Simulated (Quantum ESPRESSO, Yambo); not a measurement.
# A GW run on Bi (buckled honeycomb monolayer) in Yambo, with inputs changed, part 2 of 2

A base run on Bi (buckled honeycomb monolayer), then changed inputs.

Yambo 5.3.0; PBE and many-body steps on it, plane waves. Known limits of the many-body steps: not at the basis limit; no spin-orbit coupling.

So far. Step 2 (Base): The gap on the mesh goes from 0.57 eV to 1.05 eV, a correction of +0.48 eV. Step 3 (Damping of G): Against G0W0 in Yambo (6×6×1 mesh, 230 bands, screening to 142.9 eV, Godby-Needs plasmon pole), the gap moves by −0.002 eV.

## (5) One G vector of screening

Level of this step: G0W0 on PBE, plane waves, norm-conserving pseudopotentials (Yambo).

File gw9.in:

```
HF_and_locXC
gw0
dyson
ppa
em1d
rim_cut
rim_w
RandQpts= 3000000
RandGvec= 100 RL
CUTGeo= "slab z"
RandGvecW= 5 RL
EXXRLvcs= 76 Ry
VXCRLvcs= 304 Ry
Chimod= "HARTREE"
% BndsRnXp
 1 | 230 |
%
NGsBlkXp= 1 RL
% LongDrXp
 1 | 1 | 0 |
%
% GbndRnge
 1 | 230 |
%
DysSolver= "n"
ExtendOut
PPAPntXp= 27.21138 eV
% QPkrange
 1 | 1 | 22 | 25 |
%
```

Run with:

```console
OMP_NUM_THREADS=1 mpirun -n 8 yambo -F gw9.in -J gw9,gw8_W -C gw9 > gw9.log
```

The log of the run:

```text
 Yambo, version 5.3.0

 [02] CORE Variables Setup
 =========================

  [... cell, symmetries and grids as in the set-up ...]

  [02.05] Energies & Occupations
  ==============================

  [X] === General ===
  [X] Electronic Temperature                        :  0.000000  0.000000 [eV K]
  [X] Bosonic    Temperature                        :  0.000000  0.000000 [eV K]
  [X] Finite Temperature mode                       : no
  [X] El. density                                   :  0.19961E+24 [cm-3]
  [X] Fermi Level                                   :  0.550014 [eV]

  [X] === Gaps and Widths ===
  [X] Conduction Band Min                           :  0.570326 [eV]
  [X] Valence Band Max                              :  0.000000 [eV]
  [X] Filled Bands                                  :  23
  [X] Empty Bands                                   :    24   469
  [X] Direct Gap                                    :  0.570326 [eV]
  [X] Direct Gap localized at k                     :  1
  [X] Indirect Gap                                  :  0.570326 [eV]
  [X] Indirect Gap between kpts                     :  1  1
  [X] Last valence band width                       :  1.915096 [eV]
  [X] 1st conduction band width                     :  1.328704 [eV]

 [03] Transferred momenta grid and indexing
 ==========================================

 IBZ Q-points                                      :   7
 BZ  Q-points                                      :   36

 K/Q-points units:
 rlu = crystal or reduced units; cc = cartesian coordinates; iku = interal k-units

 Q [1]          [rlu]:  0.000000  0.000000  0.000000
 Q [2]          [rlu]:  0.35588E-16  0.16667       0.0000
 Q [3]          [rlu]:  0.71175E-16  0.33333       0.0000
 Q [4]          [rlu]: -0.10676E-15 -0.50000       0.0000
 Q [5]          [rlu]:  0.166667  0.166667  0.000000
 Q [6]          [rlu]:  0.166667  0.333333  0.000000
 Q [7]          [rlu]:  0.333333  0.333333  0.000000

 [04] Coloumb potential Random Integration (RIM)
 ===============================================

 Summary of Coulomb integrals for non-metallic bands |Q|[au] RIM/Bare

 Q [1] 0.100000E-4 0.941281 * Q [2] 0.146772 0.935378
 Q [5] 0.254217 1.003226 * Q [3] 0.293544 1.009717
 Q [6] 0.388323 1.013099 * Q [4] 0.440317 1.011950
 Q [7] 0.508434 1.010324
 Non-periodic chartesian directions : none
 Optical renormalization            :  26.45617 [au]
 Polarizability dimension           : length

 [05] Coloumb potential CutOff slab z
 ====================================

 [WARNING] [Xp] User bands 1-230 break level degeneracy

 [06] Dipoles
 ============

  [06.01] Setup: observables and procedures
  =========================================

 [07] Dynamic Dielectric Matrix (PPA)
 ====================================

 [08] Local Exchange-Correlation + Non-Local Fock
 ================================================

 [VXC] Plane waves :  139179
 [EXS] Plane waves :  17425

 QP @ state[ 1 ] K range:  1  1
 QP @ state[ 1 ] b range:  22  25

 [xc] Functional : Perdew, Burke & Ernzerhof(X)+Perdew, Burke & Ernzerhof(C)
 [xc] LIBXC used to calculate xc functional
  PP Number of Atomic Species                      :  1
  NLCC RL compoments                               :  139179
  PP Number of Atomic Species                      :  1
  NLCC RL compoments                               :  139179

[ERROR] STOP signal received while in[09.01] RIM-W interpolation
[ERROR] G_max 35 for RIM-W is higher than G_max 1 of vX
```

The run stopped with an error.

The program's words: [ERROR] STOP signal received while in[09.01] RIM-W interpolation [ERROR] G_max 35 for RIM-W is higher than G_max 1 of vX

The fault put into this input: one G vector of screening.

## (6) One G vector of screening

gw10.in, as its differences from gw9.in of step 5:

```diff
@@ -10,3 +10,3 @@
 CUTGeo= "slab z"
-RandGvecW= 5 RL
+RandGvecW= 3 RL
 EXXRLvcs= 76 Ry
```

Run with:

```console
OMP_NUM_THREADS=1 mpirun -n 8 yambo -F gw10.in -J gw10,gw8_W -C gw10 > gw10.log
```

The log of the run:

```text
 Yambo, version 5.3.0

 [02] CORE Variables Setup
 =========================

  [... cell, symmetries and grids as in the set-up ...]

  [02.05] Energies & Occupations
  ==============================

  [X] === General ===
  [X] Electronic Temperature                        :  0.000000  0.000000 [eV K]
  [X] Bosonic    Temperature                        :  0.000000  0.000000 [eV K]
  [X] Finite Temperature mode                       : no
  [X] El. density                                   :  0.19961E+24 [cm-3]
  [X] Fermi Level                                   :  0.550014 [eV]

  [X] === Gaps and Widths ===
  [X] Conduction Band Min                           :  0.570326 [eV]
  [X] Valence Band Max                              :  0.000000 [eV]
  [X] Filled Bands                                  :  23
  [X] Empty Bands                                   :    24   469
  [X] Direct Gap                                    :  0.570326 [eV]
  [X] Direct Gap localized at k                     :  1
  [X] Indirect Gap                                  :  0.570326 [eV]
  [X] Indirect Gap between kpts                     :  1  1
  [X] Last valence band width                       :  1.915096 [eV]
  [X] 1st conduction band width                     :  1.328704 [eV]

 [03] Transferred momenta grid and indexing
 ==========================================

 IBZ Q-points                                      :   7
 BZ  Q-points                                      :   36

 K/Q-points units:
 rlu = crystal or reduced units; cc = cartesian coordinates; iku = interal k-units

 Q [1]          [rlu]:  0.000000  0.000000  0.000000
 Q [2]          [rlu]:  0.35588E-16  0.16667       0.0000
 Q [3]          [rlu]:  0.71175E-16  0.33333       0.0000
 Q [4]          [rlu]: -0.10676E-15 -0.50000       0.0000
 Q [5]          [rlu]:  0.166667  0.166667  0.000000
 Q [6]          [rlu]:  0.166667  0.333333  0.000000
 Q [7]          [rlu]:  0.333333  0.333333  0.000000

 [04] Coloumb potential Random Integration (RIM)
 ===============================================

 Summary of Coulomb integrals for non-metallic bands |Q|[au] RIM/Bare

 Q [1] 0.100000E-4 0.941281 * Q [2] 0.146772 0.935378
 Q [5] 0.254217 1.003226 * Q [3] 0.293544 1.009717
 Q [6] 0.388323 1.013099 * Q [4] 0.440317 1.011950
 Q [7] 0.508434 1.010324
 Non-periodic chartesian directions : none
 Optical renormalization            :  26.45617 [au]
 Polarizability dimension           : length

 [05] Coloumb potential CutOff slab z
 ====================================

 [WARNING] [Xp] User bands 1-230 break level degeneracy

 [06] Dipoles
 ============

  [06.01] Setup: observables and procedures
  =========================================

 [07] Dynamic Dielectric Matrix (PPA)
 ====================================

 [08] Local Exchange-Correlation + Non-Local Fock
 ================================================

 [VXC] Plane waves :  139179
 [EXS] Plane waves :  17425

 QP @ state[ 1 ] K range:  1  1
 QP @ state[ 1 ] b range:  22  25

 [xc] Functional : Perdew, Burke & Ernzerhof(X)+Perdew, Burke & Ernzerhof(C)
 [xc] LIBXC used to calculate xc functional
  PP Number of Atomic Species                      :  1
  NLCC RL compoments                               :  139179
  PP Number of Atomic Species                      :  1
  NLCC RL compoments                               :  139179

[ERROR] STOP signal received while in[09.01] RIM-W interpolation
[ERROR] G_max 21 for RIM-W is higher than G_max 1 of vX
```

The run stopped with an error.

The program's words: [ERROR] STOP signal received while in[09.01] RIM-W interpolation [ERROR] G_max 21 for RIM-W is higher than G_max 1 of vX

The fault put into this input: one G vector of screening.

## (7) One G vector of screening

gw11.in, as its differences from gw10.in of step 6:

```diff
@@ -10,3 +10,3 @@
 CUTGeo= "slab z"
-RandGvecW= 3 RL
+RandGvecW= 1 RL
 EXXRLvcs= 76 Ry
```

Run with:

```console
OMP_NUM_THREADS=1 mpirun -n 8 yambo -F gw11.in -J gw11,gw8_W -C gw11 > gw11.log
```

The log of the run:

```text
 Yambo, version 5.3.0

 [02] CORE Variables Setup
 =========================

  [... cell, symmetries and grids as in the set-up ...]

  [02.05] Energies & Occupations
  ==============================

  [X] === General ===
  [X] Electronic Temperature                        :  0.000000  0.000000 [eV K]
  [X] Bosonic    Temperature                        :  0.000000  0.000000 [eV K]
  [X] Finite Temperature mode                       : no
  [X] El. density                                   :  0.19961E+24 [cm-3]
  [X] Fermi Level                                   :  0.550014 [eV]

  [X] === Gaps and Widths ===
  [X] Conduction Band Min                           :  0.570326 [eV]
  [X] Valence Band Max                              :  0.000000 [eV]
  [X] Filled Bands                                  :  23
  [X] Empty Bands                                   :    24   469
  [X] Direct Gap                                    :  0.570326 [eV]
  [X] Direct Gap localized at k                     :  1
  [X] Indirect Gap                                  :  0.570326 [eV]
  [X] Indirect Gap between kpts                     :  1  1
  [X] Last valence band width                       :  1.915096 [eV]
  [X] 1st conduction band width                     :  1.328704 [eV]

 [03] Transferred momenta grid and indexing
 ==========================================

 IBZ Q-points                                      :   7
 BZ  Q-points                                      :   36

 K/Q-points units:
 rlu = crystal or reduced units; cc = cartesian coordinates; iku = interal k-units

 Q [1]          [rlu]:  0.000000  0.000000  0.000000
 Q [2]          [rlu]:  0.35588E-16  0.16667       0.0000
 Q [3]          [rlu]:  0.71175E-16  0.33333       0.0000
 Q [4]          [rlu]: -0.10676E-15 -0.50000       0.0000
 Q [5]          [rlu]:  0.166667  0.166667  0.000000
 Q [6]          [rlu]:  0.166667  0.333333  0.000000
 Q [7]          [rlu]:  0.333333  0.333333  0.000000

 [04] Coloumb potential Random Integration (RIM)
 ===============================================

 Summary of Coulomb integrals for non-metallic bands |Q|[au] RIM/Bare

 Q [1] 0.100000E-4 0.941281 * Q [2] 0.146772 0.935378
 Q [5] 0.254217 1.003226 * Q [3] 0.293544 1.009717
 Q [6] 0.388323 1.013099 * Q [4] 0.440317 1.011950
 Q [7] 0.508434 1.010324
 Non-periodic chartesian directions : none
 Optical renormalization            :  26.45617 [au]
 Polarizability dimension           : length

 [05] Coloumb potential CutOff slab z
 ====================================

 [WARNING] [Xp] User bands 1-230 break level degeneracy

 [06] Dipoles
 ============

  [06.01] Setup: observables and procedures
  =========================================

 [07] Dynamic Dielectric Matrix (PPA)
 ====================================

 [08] Local Exchange-Correlation + Non-Local Fock
 ================================================

 [VXC] Plane waves :  139179
 [EXS] Plane waves :  17425

 QP @ state[ 1 ] K range:  1  1
 QP @ state[ 1 ] b range:  22  25

 [xc] Functional : Perdew, Burke & Ernzerhof(X)+Perdew, Burke & Ernzerhof(C)
 [xc] LIBXC used to calculate xc functional
  PP Number of Atomic Species                      :  1
  NLCC RL compoments                               :  139179
  PP Number of Atomic Species                      :  1
  NLCC RL compoments                               :  139179

[ERROR] STOP signal received while in[09.01] RIM-W interpolation
[ERROR] G_max 11 for RIM-W is higher than G_max 1 of vX
```

The run stopped with an error.

The program's words: [ERROR] STOP signal received while in[09.01] RIM-W interpolation [ERROR] G_max 11 for RIM-W is higher than G_max 1 of vX

The fault put into this input: one G vector of screening.

## (8) The runs together

| run | mesh | bands | screening cutoff (eV) | DFT gap (eV) | gap on the mesh (eV) | direct (eV) |
| --- | --- | --- | --- | --- | --- | --- |
| base | 6×6×1 | 230 | 142.9 | 0.570 | 1.053 | 1.053 |
| damping of G | 6×6×1 | 230 | 142.9 | 0.570 | 1.051 | 1.051 |

## (9) Results

* base: 1.053 eV
* damping of G: 1.051 eV
* known limits: not at the basis limit; no spin-orbit coupling

**Reading.** Damping of G: −0.002 eV against base (keys changed: GDamping). Bands and cutoff are finite, so the gap is not at the basis limit. The miss can reach some tenths of an eV and take either sign; the mesh is an error of its own. In the G0W0 runs levels were corrected at 1 k point alone, so a gap called «on the mesh» is the least over those, and an edge elsewhere would be missed. Where an edge is built on 6p states of lead, bismuth or thallium, scalar-relativistic gaps usually stand too wide, by a few tenths to over one eV. The many-body steps are scalar-relativistic: spin-orbit coupling is not in them.

[Paths, hosts, dates, memory and timing lines, banners, echoed tables and standing remarks are left out of the program output.]

[Logs are printed without paths, hosts, clocks, repeated set-up lines and the standing remarks that a program may print on its own settings, such as how far it seeks lower states.]

[Runs of the session that timed out or met a known fault of the program may be left out.]

[Hosts, paths, dates, database ids (printed as entryN), source tags and the programs' standing remarks are cut or masked in the printed files.]

[This study's Quantum ESPRESSO runs used version 7.5.]
